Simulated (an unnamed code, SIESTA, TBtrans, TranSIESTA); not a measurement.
# two Cu(100) faces with their outer planes 4.4 Å apart: electron transport, part 3 of 4

Which level of theory is enough for the transmission of two Cu(100) faces with their outer planes 4.4 Å apart? The current runs along the third cell vector; the first and last atoms are layers of the leads.

SIESTA 5.4.2, TranSIESTA 5.4.2, TBtrans 5.4.2 and the unnamed code; PBE, numerical atomic orbitals (DZP), PseudoDojo norm-conserving files converted to PSML; other levels are named step by step (the session's first sound run).

So far, transmission at the Fermi level: step 4 (T(E) at 0 V, case PBE, DZP) 0.139; step 5 (unnamed code, PBE, case plane waves) 0.116. Also open channels of the lead: step 4 0.892.

In doubt: a PseudoDojo file used here is known to give poor structures and forces, which bears on pressures, cells, forces and phonons.

## 7. T(E) at 0 V, case basis SZ

This step: PBE, numerical atomic orbitals (SZ), PseudoDojo norm-conserving files converted to PSML; open system by non-equilibrium Green functions (TBtrans 5.4.2).

TBT.fdf reads:

```
TS.Voltage 0 eV
%block TBT.k
  20 0 0 0.0
  0 20 0 0.0
  0 0 1 0.0
%endblock TBT.k
%block TBT.Contour.line
  from -1.02 eV to 1.02 eV
  delta 0.04 eV
  method mid-rule
%endblock TBT.Contour.line
TBT.T.Bulk true
TBT.DOS.Gf true
TBT.T.Eig 0
TBT.Elecs.Eta 0.0001 eV
%include DEV.fdf
```

The run is started by

```console
> OMP_NUM_THREADS=1 mpirun -n 4 tbtrans TBT.fdf > sz.tbt0.out
```

The program printed:

```text
[set-up: chosen lines alone; mixer, timer, moment and ruler lines and repeats of a warning are left out throughout]
                           *  WELCOME TO TBtrans  *
reinit: Reading from file TBT.fdf
reinit: System Label: DEV
tbt: Number of transport k-points = 202
tbt: Electronic temperature (reference)             =  300.0000 K
tbt: No applied bias
tbt:           >> Electrodes <<
tbt: >> Left
tbt:   Chemical shift                               =    0.000000 eV
tbt:   Electronic temperature                       =  300.000000 K
[...]
tbt:   Chemical shift                               =    0.000000 eV
tbt:   Electronic temperature                       =  300.000000 K
tbt:   Electrode self-energy imaginary Eta          =  0.1000E-03 eV
ts:              >> TBtrans contour <<
 Left principal cell is perfect!
 Right principal cell is perfect!
Region (4): [A]-device
  [ 5 -- 8 ]
  [ 1 -- 4 ]
  [ 5 -- 6 ]
  [ 9 -- 12 ]
  [ 7 -- 8 ]
Region (3): [TRI] device region
tbt: Estimated file size of DEV.TBT.nc: 4.843 MB
[...]
Currents (ensure entire Fermi function window):
Left -> Right, V [V] / I [A]:  0.00000     V /  0.00000     A
Left -> Right, V [V] / P [W]:  0.00000     V /  0.00000     W
```

One spin. Table of transmission by energy, zero at the Fermi level:

| energy (eV) | transmission |
| --- | --- |
| -1.000 | 0.00694 |
| -0.920 | 0.00696 |
| -0.800 | 0.00698 |
| -0.720 | 0.00699 |
| -0.600 | 0.00701 |
| -0.520 | 0.00703 |
| -0.440 | 0.00704 |
| -0.320 | 0.00706 |
| -0.240 | 0.00708 |
| -0.160 | 0.00709 |
| -0.040 | 0.00711 |
| 0.000 | 0.00712 |
| 0.040 | 0.00713 |
| 0.160 | 0.00715 |
| 0.240 | 0.00717 |
| 0.320 | 0.00719 |
| 0.440 | 0.00722 |
| 0.520 | 0.00724 |
| 0.600 | 0.00727 |
| 0.720 | 0.00730 |
| 0.800 | 0.00733 |
| 0.920 | 0.00738 |
| 1.000 | 0.00741 |

The conductance is 0.00712 G0, 0.051 times that of the case PBE, DZP. Per area that is a resistance of 0.120 Ω µm².

## 8. Self-consistent junction, 0 V, case basis TZP

This step: PBE, numerical atomic orbitals (TZP), PseudoDojo norm-conserving files converted to PSML; open system by non-equilibrium Green functions (TranSIESTA 5.4.2).

Changed here: basis TZP. A smaller basis is cheaper as a rule and a larger one more complete; the conductance shows what that is worth. The electrode was run again at this level first.

DEV.fdf reads:

```
SystemLabel DEV
NumberOfAtoms 12
NumberOfSpecies 1
%block ChemicalSpeciesLabel
  1 29 Cu
%endblock ChemicalSpeciesLabel
LatticeConstant 1.0 Ang
%block LatticeVectors
  2.573869 0.000000 0.000000
  0.000000 2.573869 0.000000
  0.000000 0.000000 24.420000
%endblock LatticeVectors
AtomicCoordinatesFormat Ang
%block AtomicCoordinatesAndAtomicSpecies
  0.000000 0.000000 0.910000 1
  1.286934 1.286934 2.730000 1
  0.000000 0.000000 4.550000 1
  1.286934 1.286934 6.370000 1
  0.000000 0.000000 8.190000 1
  1.286934 1.286934 10.010000 1
  0.000000 0.000000 14.410000 1
  1.286934 1.286934 16.230000 1
  0.000000 0.000000 18.050000 1
  1.286934 1.286934 19.870000 1
  0.000000 0.000000 21.690000 1
  1.286934 1.286934 23.510000 1
%endblock AtomicCoordinatesAndAtomicSpecies
XC.Functional GGA
XC.Authors PBE
PAO.BasisSize TZP
PAO.EnergyShift 0.01 Ry
PAO.SplitNorm 0.15
Mesh.Cutoff 300 Ry
ElectronicTemperature 300 K
Spin non-polarized
MaxSCFIterations 200
SCF.MustConverge true
SCF.DM.Tolerance 0.002
SCF.H.Tolerance 0.03 eV
TS.SCF.DM.Tolerance 0.0001
TS.SCF.H.Tolerance 2.205e-04 Ry
SCF.Mixer.Method Pulay
SCF.Mixer.Weight 0.05
SCF.Mixer.History 10
WriteMullikenPop 1
%block kgrid.MonkhorstPack
  10 0 0 0.0
  0 10 0 0.0
  0 0 2 0.0
%endblock kgrid.MonkhorstPack
%block TS.Elecs
  Left
  Right
%endblock TS.Elecs
%block TS.Elec.Left
  HS ELEC.TSHS
  DM-init bulk
  chemical-potential Left
  semi-inf-direction -A3
  electrode-position 1
  bulk true
  Eta 0.0001 eV
  Out-of-core false
  tbt.Out-of-core false
%endblock TS.Elec.Left
%block TS.Elec.Right
  HS ELEC.TSHS
  DM-init bulk
  chemical-potential Right
  semi-inf-direction +A3
  electrode-position end -1
  bulk true
  Eta 0.0001 eV
  Out-of-core false
  tbt.Out-of-core false
%endblock TS.Elec.Right
%block TS.ChemPots
  Left
  Right
%endblock TS.ChemPots
%block TS.ChemPot.Left
  mu V/2
  contour.eq
    begin
      C-Left
      T-Left
    end
%endblock TS.ChemPot.Left
%block TS.Contour.C-Left
  part circle
  from -130.0 eV + V/2 to -10 kT + V/2
  points 40
  method g-legendre
%endblock TS.Contour.C-Left
%block TS.Contour.T-Left
  part tail
  from prev to inf
  points 10
  method g-fermi
%endblock TS.Contour.T-Left
%block TS.ChemPot.Right
  mu -V/2
  contour.eq
    begin
      C-Right
      T-Right
    end
%endblock TS.ChemPot.Right
%block TS.Contour.C-Right
  part circle
  from -130.0 eV - V/2 to -10 kT - V/2
  points 40
  method g-legendre
%endblock TS.Contour.C-Right
%block TS.Contour.T-Right
  part tail
  from prev to inf
  points 10
  method g-fermi
%endblock TS.Contour.T-Right
TS.Elecs.Neglect.Principal true
TS.Contours.Eq.Pole 2.5 eV
%block TS.Contours.nEq
  neq
%endblock TS.Contours.nEq
%block TS.Contour.nEq.neq
  part line
  from -|V|/2 - 5 kT to |V|/2 + 5 kT
  delta 0.02 eV
  method mid-rule
%endblock TS.Contour.nEq.neq
Diag.ParallelOverK true
SaveElectrostaticPotential true
DM.UseSaveDM true
SolutionMethod transiesta
TS.Voltage 0 eV
TS.SCF.dQ.Converge false
TS.Contours.nEq.Eta 0.005 eV
```

The run is started by

```console
> OMP_NUM_THREADS=1 mpirun -n 4 siesta DEV.fdf > tzp.scf0.out
```

The program printed:

```text
[...]
initatomlists: Number of atoms, orbitals, and projectors:     12   300   216
siesta: k-grid: Number of k-points = 116
ts: Voltage                                         =    0.0000 Volts
Attempting to read DM, EDM from TSDE file... Failed...
Attempting to read DM from file... Failed...
InitMesh: MESH = 30 x 30 x 256 = 230400
[...]
iscf     Eharris(eV)        E_KS(eV)     FreeEng(eV)     dDmax    Ef(eV) dHmax(eV)
[...]
ts-scf:   32   -73551.525920   -73551.523147   -73551.523147  0.000026 -2.027061  0.004666
[...]
ts-scf:   34   -73551.527809   -73551.526001   -73551.526001  0.000015 -2.027061  0.003615
ts-q:    75.750    75.680     0.284    75.680     0.284 -0.164E-02
ts-scf:   35   -73551.531347   -73551.528649   -73551.528649  0.000080 -2.027061  0.001541
[...]
SCF Convergence by DM+H criterion
max |DM_out - DM_in|         :     0.0000799918
max |H_out - H_in|      (eV) :     0.0015407454
     Q(TS) - Q(dev)          :    -0.0016355894
SCF cycle converged after 35 iterations
Total charge                  [Q]  :    227.99836
Excess charge                [dQ]  : -1.63559E-03
siesta:         Total =  -61899.856753
siesta:         Fermi =      -2.027061
Job completed
```

The open region is not held to a fixed charge; it ends 0.0016 electron under neutrality, which is small.

## 9. Transmission at zero bias, case basis TZP

This step: PBE, numerical atomic orbitals (TZP), PseudoDojo norm-conserving files converted to PSML; open system by non-equilibrium Green functions (TBtrans 5.4.2).

TBT.fdf is that of step 7.

The run is started by

```console
> OMP_NUM_THREADS=1 mpirun -n 4 tbtrans TBT.fdf > tzp.tbt0.out
```

The program printed:

```text
[set-up: chosen lines alone; mixer, timer, moment and ruler lines and repeats of a warning are left out throughout]
                           *  WELCOME TO TBtrans  *
reinit: Reading from file TBT.fdf
reinit: System Label: DEV
tbt: Number of transport k-points = 202
tbt: Electronic temperature (reference)             =  300.0000 K
tbt: No applied bias
tbt:           >> Electrodes <<
tbt: >> Left
tbt:   Chemical shift                               =    0.000000 eV
tbt:   Electronic temperature                       =  300.000000 K
[...]
tbt:   Chemical shift                               =    0.000000 eV
tbt:   Electronic temperature                       =  300.000000 K
tbt:   Electrode self-energy imaginary Eta          =  0.1000E-03 eV
ts:              >> TBtrans contour <<
 Left principal cell is perfect!
 Right principal cell is perfect!
Region (4): [A]-device
  [ 5 -- 8 ]
  [ 1 -- 4 ]
  [ 5 -- 6 ]
  [ 9 -- 12 ]
  [ 7 -- 8 ]
Region (3): [TRI] device region
tbt: Estimated file size of DEV.TBT.nc: 11.918 MB
[...]
Currents (ensure entire Fermi function window):
Left -> Right, V [V] / I [A]:  0.00000     V /  0.00000     A
Left -> Right, V [V] / P [W]:  0.00000     V /  0.00000     W
```

One spin. The transmission by energy, zero at the Fermi level:

| energy (eV) | transmission |
| --- | --- |
| -1.000 | 0.0813 |
| -0.920 | 0.0835 |
| -0.800 | 0.0873 |
| -0.720 | 0.0903 |
| -0.600 | 0.0960 |
| -0.520 | 0.100 |
| -0.440 | 0.105 |
| -0.320 | 0.112 |
| -0.240 | 0.117 |
| -0.160 | 0.122 |
| -0.040 | 0.131 |
| 0.000 | 0.134 |
| 0.040 | 0.137 |
| 0.160 | 0.146 |
| 0.240 | 0.153 |
| 0.320 | 0.160 |
| 0.440 | 0.171 |
| 0.520 | 0.178 |
| 0.600 | 0.184 |
| 0.720 | 0.193 |
| 0.800 | 0.200 |
| 0.920 | 0.211 |
| 1.000 | 0.219 |

The conductance is 0.134 G0, 3.4 % under that of the case PBE, DZP. The thermopower is negative, since T(E) rises through the Fermi level. By hand: Mott's formula S = −(π²k²T/3e) d ln T/dE has the factor 7.33 µV/K × eV at 300 K; T(−0.05 eV) = 0.1303 and T(+0.05 eV) = 0.1378 give a slope of 0.561 per eV and S ≈ -4.11 µV/K, against -4.11 from the full integral. Per area that is a resistance of 0.00638 Ω µm², or 5.43 fΩ m² once the contact resistance of the lead's 0.8970 channels (thermal mean) is taken off.

## 10. Self-consistent junction, 0 V, case periodic cell

This step: PBE, numerical atomic orbitals (DZP), PseudoDojo norm-conserving files converted to PSML; periodic run of the junction (SIESTA 5.4.2).

Changed here: periodic cell. A periodic run needs no contour and no self-energies in its cycle; at zero bias it agrees with the open one where the leads screen well.

Edit DEV.fdf of step 8 so:

```diff
@@ -29,3 +29,3 @@
 XC.Authors PBE
-PAO.BasisSize TZP
+PAO.BasisSize DZP
 PAO.EnergyShift 0.01 Ry
@@ -37,6 +37,4 @@
 SCF.MustConverge true
-SCF.DM.Tolerance 0.002
-SCF.H.Tolerance 0.03 eV
-TS.SCF.DM.Tolerance 0.0001
-TS.SCF.H.Tolerance 2.205e-04 Ry
+SCF.DM.Tolerance 0.0001
+SCF.H.Tolerance 0.001 eV
 SCF.Mixer.Method Pulay
@@ -134,5 +132,3 @@
 DM.UseSaveDM true
-SolutionMethod transiesta
-TS.Voltage 0 eV
-TS.SCF.dQ.Converge false
-TS.Contours.nEq.Eta 0.005 eV
+SolutionMethod diagon
+TS.HS.Save true
```

The run is started by

```console
> OMP_NUM_THREADS=1 mpirun -n 4 siesta DEV.fdf > periodic.scf0.out
```

The program printed:

```text
[...]
initatomlists: Number of atoms, orbitals, and projectors:     12   228   216
siesta: k-grid: Number of k-points = 116
Attempting to read DM from file... Failed...
InitMesh: MESH = 30 x 30 x 256 = 230400
[...]
iscf     Eharris(eV)        E_KS(eV)     FreeEng(eV)     dDmax    Ef(eV) dHmax(eV)
[...]
scf:   24   -61898.308097   -61898.308094   -61898.317425  0.000090 -1.346910  0.002774
   scf:   25   -61898.308094   -61898.308094   -61898.317426  0.000153 -1.346633  0.001295
   scf:   26   -61898.308094   -61898.308094   -61898.317427  0.000086 -1.346602  0.001330
   scf:   27   -61898.308095   -61898.308095   -61898.317427  0.000016 -1.346648  0.000433
[...]
SCF Convergence by DM+H criterion
max |DM_out - DM_in|         :     0.0000159244
max |H_out - H_in|      (eV) :     0.0004326573
SCF cycle converged after 27 iterations
siesta:         Total =  -61898.308095
siesta:         Fermi =      -1.346648
Job completed
```

Counted from each run's Fermi level, the end layer's on-site energies lie 0.0079 eV from those of the bulk electrode, a small step on average.

## 11. Transmission at zero bias, case periodic cell

This step: PBE, numerical atomic orbitals (DZP), PseudoDojo norm-conserving files converted to PSML; Hamiltonian of the periodic cell between leads' self-energies (TBtrans 5.4.2).

Edit TBT.fdf of step 9 so:

```diff
@@ -1,2 +1,3 @@
 TS.Voltage 0 eV
+TBT.HS DEV.TSHS
 %block TBT.k
```

The run is started by

```console
> OMP_NUM_THREADS=1 mpirun -n 4 tbtrans TBT.fdf > periodic.tbt0.out
```

The program printed:

```text
[set-up: chosen lines alone; mixer, timer, moment and ruler lines and repeats of a warning are left out throughout]
                           *  WELCOME TO TBtrans  *
reinit: Reading from file TBT.fdf
reinit: System Label: DEV
tbt: Number of transport k-points = 202
tbt: Electronic temperature (reference)             =  300.0000 K
tbt: No applied bias
tbt:           >> Electrodes <<
tbt: >> Left
tbt:   Chemical shift                               =    0.000000 eV
tbt:   Electronic temperature                       =  300.000000 K
[...]
tbt:   Chemical shift                               =    0.000000 eV
tbt:   Electronic temperature                       =  300.000000 K
tbt:   Electrode self-energy imaginary Eta          =  0.1000E-03 eV
ts:              >> TBtrans contour <<
 Left principal cell is perfect!
 Right principal cell is perfect!
Region (4): [A]-device
  [ 5 -- 8 ]
  [ 1 -- 4 ]
  [ 5 -- 6 ]
  [ 9 -- 12 ]
  [ 7 -- 8 ]
Region (3): [TRI] device region
tbt: Estimated file size of DEV.TBT.nc: 9.088 MB
[...]
Currents (ensure entire Fermi function window):
Left -> Right, V [V] / I [A]:  0.00000     V /  0.00000     A
Left -> Right, V [V] / P [W]:  0.00000     V /  0.00000     W
```

One spin. Table of transmission by energy, zero at the Fermi level:

| energy (eV) | transmission |
| --- | --- |
| -1.000 | 0.0822 |
| -0.960 | 0.0831 |
| -0.880 | 0.0856 |
| -0.840 | 0.0880 |
| -0.800 | 0.0881 |
| -0.720 | 0.0913 |
| -0.680 | 0.0931 |
| -0.640 | 0.0951 |
| -0.560 | 0.0993 |
| -0.520 | 0.101 |
| -0.440 | 0.106 |
| -0.400 | 0.109 |
| -0.360 | 0.111 |
| -0.280 | 0.116 |
| -0.240 | 0.119 |
| -0.200 | 0.122 |
| -0.120 | 0.127 |
| -0.080 | 0.130 |
| -0.040 | 0.133 |
| 0.000 | 0.136 |
| 0.040 | 0.140 |
| 0.080 | 0.143 |
| 0.120 | 0.146 |
| 0.200 | 0.153 |
| 0.240 | 0.156 |
| 0.280 | 0.160 |
| 0.360 | 0.167 |
| 0.400 | 0.171 |
| 0.440 | 0.175 |
| 0.520 | 0.183 |
| 0.560 | 0.187 |
| 0.640 | 0.192 |
| 0.680 | 0.195 |
| 0.720 | 0.198 |
| 0.800 | 0.205 |
| 0.840 | 0.209 |
| 0.880 | 0.213 |
| 0.960 | 0.220 |
| 1.000 | 0.224 |

The conductance is 0.137 G0, 1.6 % under that of the case PBE, DZP. The thermopower is negative, since T(E) rises through the Fermi level. By hand: Mott's formula S = −(π²k²T/3e) d ln T/dE has the factor 7.33 µV/K × eV at 300 K; T(−0.05 eV) = 0.1326 and T(+0.05 eV) = 0.1404 give a slope of 0.574 per eV and S ≈ -4.20 µV/K, against -4.20 from the full integral. Per area that is a resistance of 0.00626 Ω µm², or 5.31 fΩ m² once the contact resistance of the lead's 0.8969 channels (thermal mean) is taken off.

## 12. The junction at zero bias, case basis DZ

This step: PBE, numerical atomic orbitals (DZ), PseudoDojo norm-conserving files converted to PSML; open system by non-equilibrium Green functions (TranSIESTA 5.4.2).

Changed here: basis DZ. A smaller basis is cheaper as a rule and a larger one more complete; the conductance shows what that is worth. The electrode was run again at this level first.

Edit DEV.fdf of step 10 so:

```diff
@@ -29,3 +29,3 @@
 XC.Authors PBE
-PAO.BasisSize DZP
+PAO.BasisSize DZ
 PAO.EnergyShift 0.01 Ry
@@ -37,4 +37,6 @@
 SCF.MustConverge true
-SCF.DM.Tolerance 0.0001
-SCF.H.Tolerance 0.001 eV
+SCF.DM.Tolerance 0.002
+SCF.H.Tolerance 0.03 eV
+TS.SCF.DM.Tolerance 0.0001
+TS.SCF.H.Tolerance 2.205e-04 Ry
 SCF.Mixer.Method Pulay
@@ -60,3 +62,3 @@
   Eta 0.0001 eV
-  Out-of-core false
+  Out-of-core true
   tbt.Out-of-core false
@@ -71,3 +73,3 @@
   Eta 0.0001 eV
-  Out-of-core false
+  Out-of-core true
   tbt.Out-of-core false
@@ -132,3 +134,5 @@
 DM.UseSaveDM true
-SolutionMethod diagon
-TS.HS.Save true
+SolutionMethod transiesta
+TS.Voltage 0 eV
+TS.SCF.dQ.Converge false
+TS.Contours.nEq.Eta 0.005 eV
```

The run is started by

```console
> OMP_NUM_THREADS=1 mpirun -n 4 siesta DEV.fdf > dz.scf0.out
```

The program printed:

```text
[...]
initatomlists: Number of atoms, orbitals, and projectors:     12   192   216
siesta: k-grid: Number of k-points = 116
ts: Voltage                                         =    0.0000 Volts
Attempting to read DM, EDM from TSDE file... Failed...
Attempting to read DM from file... Failed...
InitMesh: MESH = 30 x 30 x 256 = 230400
[...]
iscf     Eharris(eV)        E_KS(eV)     FreeEng(eV)     dDmax    Ef(eV) dHmax(eV)
[...]
ts-scf:    8   -73634.914107   -73635.003461   -73635.003461  0.005788 -0.612628  0.227937
[...]
ts-scf:   10   -73635.075671   -73635.056116   -73635.056116  0.001392 -0.612628  0.002558
ts-q:    76.468    76.611    -0.540    76.611    -0.540 -0.149E-02
ts-scf:   11   -73635.054781   -73635.055469   -73635.055469  0.000049 -0.612628  0.000467
[...]
SCF Convergence by DM+H criterion
max |DM_out - DM_in|         :     0.0000489712
max |H_out - H_in|      (eV) :     0.0004665529
     Q(TS) - Q(dev)          :    -0.0014924220
SCF cycle converged after 11 iterations
Total charge                  [Q]  :    227.99851
Excess charge                [dQ]  : -1.49242E-03
siesta:         Total =  -61880.259028
siesta:         Fermi =      -0.612628
Job completed
```

The open region is not held to a fixed charge; it ends 0.0015 electron under neutrality, which is small.

## 13. Transmission at zero bias, case basis DZ

This step: PBE, numerical atomic orbitals (DZ), PseudoDojo norm-conserving files converted to PSML; open system by non-equilibrium Green functions (TBtrans 5.4.2).

Edit TBT.fdf of step 11 so:

```diff
@@ -1,3 +1,2 @@
 TS.Voltage 0 eV
-TBT.HS DEV.TSHS
 %block TBT.k
```

The run is started by

```console
> OMP_NUM_THREADS=1 mpirun -n 4 tbtrans TBT.fdf > dz.tbt0.out
```

The program printed:

```text
[set-up: chosen lines alone; mixer, timer, moment and ruler lines and repeats of a warning are left out throughout]
                           *  WELCOME TO TBtrans  *
reinit: Reading from file TBT.fdf
reinit: System Label: DEV
tbt: Number of transport k-points = 202
tbt: Electronic temperature (reference)             =  300.0000 K
tbt: No applied bias
tbt:           >> Electrodes <<
tbt: >> Left
tbt:   Chemical shift                               =    0.000000 eV
tbt:   Electronic temperature                       =  300.000000 K
[...]
tbt:   Chemical shift                               =    0.000000 eV
tbt:   Electronic temperature                       =  300.000000 K
tbt:   Electrode self-energy imaginary Eta          =  0.1000E-03 eV
ts:              >> TBtrans contour <<
 Left principal cell is perfect!
 Right principal cell is perfect!
Region (4): [A]-device
  [ 5 -- 8 ]
  [ 1 -- 4 ]
  [ 5 -- 6 ]
  [ 9 -- 12 ]
  [ 7 -- 8 ]
Region (3): [TRI] device region
tbt: Estimated file size of DEV.TBT.nc: 7.673 MB
[...]
Currents (ensure entire Fermi function window):
Left -> Right, V [V] / I [A]:  0.00000     V /  0.00000     A
Left -> Right, V [V] / P [W]:  0.00000     V /  0.00000     W
```

One spin. The transmission by energy, zero at the Fermi level:

| energy (eV) | transmission |
| --- | --- |
| -1.000 | 0.0640 |
| -0.960 | 0.0649 |
| -0.880 | 0.0668 |
| -0.840 | 0.0677 |
| -0.800 | 0.0687 |
| -0.720 | 0.0706 |
| -0.680 | 0.0716 |
| -0.640 | 0.0726 |
| -0.560 | 0.0745 |
| -0.520 | 0.0755 |
| -0.440 | 0.0775 |
| -0.400 | 0.0785 |
| -0.360 | 0.0795 |
| -0.280 | 0.0814 |
| -0.240 | 0.0824 |
| -0.200 | 0.0833 |
| -0.120 | 0.0852 |
| -0.080 | 0.0861 |
| -0.040 | 0.0870 |
| 0.000 | 0.0879 |
| 0.040 | 0.0888 |
| 0.080 | 0.0897 |
| 0.120 | 0.0906 |
| 0.200 | 0.0923 |
| 0.240 | 0.0931 |
| 0.280 | 0.0939 |
| 0.360 | 0.0956 |
| 0.400 | 0.0964 |
| 0.440 | 0.0972 |
| 0.520 | 0.0988 |
| 0.560 | 0.0995 |
| 0.640 | 0.101 |
| 0.680 | 0.102 |
| 0.720 | 0.102 |
| 0.800 | 0.104 |
| 0.840 | 0.105 |
| 0.880 | 0.105 |
| 0.960 | 0.107 |
| 1.000 | 0.107 |

The conductance is 0.0879 G0, 0.63 times that of the case PBE, DZP. The thermopower is negative, since T(E) rises through the Fermi level. Per area that is a resistance of 0.00973 Ω µm², or 8.85 fΩ m² once the contact resistance of the lead's 0.9806 channels (thermal mean) is taken off.

(Part 3 of 4 ends here.)

[Logs are printed without paths, hosts, clocks, repeated set-up lines and the standing remarks that a program may print on its own settings, such as how far it seeks lower states.]

[Hosts, paths, dates, database ids (printed as entryN), source tags and the programs' standing remarks are cut or masked in the printed files.]

[The hand estimate by Mott's formula is printed only where it lies within 25 % of the full integral.]
